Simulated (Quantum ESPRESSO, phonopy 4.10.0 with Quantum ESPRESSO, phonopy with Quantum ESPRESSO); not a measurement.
# WSe2: heat capacity C_V against temperature, fitted and tested on a withheld row

System: WSe2, 1 W and 2 Se in the cell. Cell as run: a = 3.253, b = 3.253, c = 18.360 Å, angles 90.0, 90.0, 120.0°, 3 atoms.

Method: DFT PBEsol+D3, plane waves, GBRV ultrasoft pseudopotentials (phonopy 4.10.0 with Quantum ESPRESSO 7.5). Settings shared by all rows: X PBEsol+D3, P GBRV ultrasoft, cutoff 40 Ry, smearing width 0.002 Ry, 3×3×1 k-mesh, own relaxed cell on, 3×3×1 supercell, displacement 0.02 Å, n displaced cells 3. Values taken over the cell's volume include its vacuum. These are harmonic frequencies at zero temperature: anharmonic shifts and linewidths and thermal expansion are left out. Spin-orbit coupling is left out, which can matter for the heavy elements here. The sheet is repeated along c with vacuum between and no cut of the Coulomb interaction; the bending branch near Γ is rough.

Harmonic thermodynamic functions per atom, summed by phonopy over a mesh off the zone centre; melting is ignored.

Computed values, one withheld:

| temperature (K) | heat capacity C_V (J/mol-atom/K) |
| --- | --- |
| 0 | 0.00 |
| 50 | 5.50 |
| 100 | 13.97 |
| 200 | 21.09 |
| 300 | 23.10 |
| 400 | 23.88 |
| 500 | 24.25 |
| 600 | 24.46 |
| 700 | ? |
| 800 | 24.67 |
| 900 | 24.73 |
| 1000 | 24.77 |

**Question.** Fit the rows given and predict the heat capacity C_V at temperature = 700 K.

**Law.** At high temperature the harmonic heat capacity approaches 3R as C_V = 3R (1 − Θ²/20T² + b/T⁴), a parabola in 1/T², with Θ the second-moment Debye temperature. Only rows above 0.85 × 3R are used. In symbols, C_V = c0 + c1 w + c2 w², w = 10⁴/T², with heat capacity C_V in J/mol-atom/K.

**Fit.** Least squares on 7 rows gives c0 = 24.9456, c1 = -17.7256 and c2 = 10.0791.

| temperature (K) | w | computed | fit | computed − fit |
| --- | --- | --- | --- | --- |
| 300 | 0.11111 | 23.10 | 23.101 | -0.001 |
| 400 | 0.0625 | 23.88 | 23.877 | 0.003 |
| 500 | 0.04 | 24.25 | 24.253 | -0.003 |
| 600 | 0.027778 | 24.46 | 24.461 | -0.001 |
| 800 | 0.015625 | 24.67 | 24.671 | -0.001 |
| 900 | 0.012346 | 24.73 | 24.728 | 0.002 |
| 1000 | 0.01 | 24.77 | 24.769 | 0.001 |

The intercept, 24.95, stands against 3R = 24.94 J/(mol K). From the linear term, Θ = √(−20 × 10⁴ c1 / c0) = 377 K.

**Prediction.** At temperature = 700 K, w = 0.020408, so the law predicts 24.588 J/mol-atom/K. The computed value is 24.59 J/mol-atom/K, within one unit of its last digit of the prediction. The row lies between fitted rows, so this is an interpolation. The miss is of the size of the rounding of the printed values.

The run (Quantum ESPRESSO, forces on displaced supercells, PBEsol+D3, WSe2, 3 atoms in the unit cell, k-mesh 3×3×1, supercell 3×3×1) took 24 min on 8 threads of Arm Neoverse V1, shared host.

[Hosts, paths, dates, database ids (printed as entryN), source tags and the programs' standing remarks are cut or masked in the printed files.]
